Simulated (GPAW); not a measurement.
Computed results, one entry a study.

```
Screening of a field by Ta2NS2 MXene monolayer
1.0
     3.29589    0.00000    0.00000
    -1.64795    2.85433    0.00000
     0.00000    0.00000   23.48040
S Ta N
2 2 1
Direct
  0.33333 0.66667 0.38330
  0.66667 0.33333 0.61670
  0.66667 0.33333 0.45122
  0.33333 0.66667 0.54877
  0.00000 0.00000 0.50000
# method: GPAW, PAW setups; slab in vacuum (and 2 further levels or steps)
# program: GPAW 26.7.0
# settings of one run: mode pw, cutoff 500 eV, PBE, k mesh (12, 12), fermi-dirac smearing, smearing width 0.05 eV, nbands 160, dipole on, probe 6.8 Å, vac 9 Å
# cost: 9 runs, 79 min in all on 1 thread of Arm Neoverse V1, shared host (the runs of this entry)
# notes: The cell holds an odd number of electrons, so without spin polarisation it must come out metallic and without a moment, whatever its true state. The layer’s cell and atoms come from the relaxation; spin-orbit coupling and temperature are left out.
# work function, upper and lower face: 5.074 and 5.061 eV
# dipole along the normal: -6.9e-4 e Å
# induced dipole per field: 0.382 e Å per V/Å
# out-of-plane polarisability per area, α/(ε0 A): 7.35 Å
```

[Logs are printed without paths, hosts, clocks, repeated set-up lines and the standing remarks that a program may print on its own settings, such as how far it seeks lower states.]

[Hosts, paths, dates, database ids (printed as entryN), source tags and the programs' standing remarks are cut or masked in the printed files.]
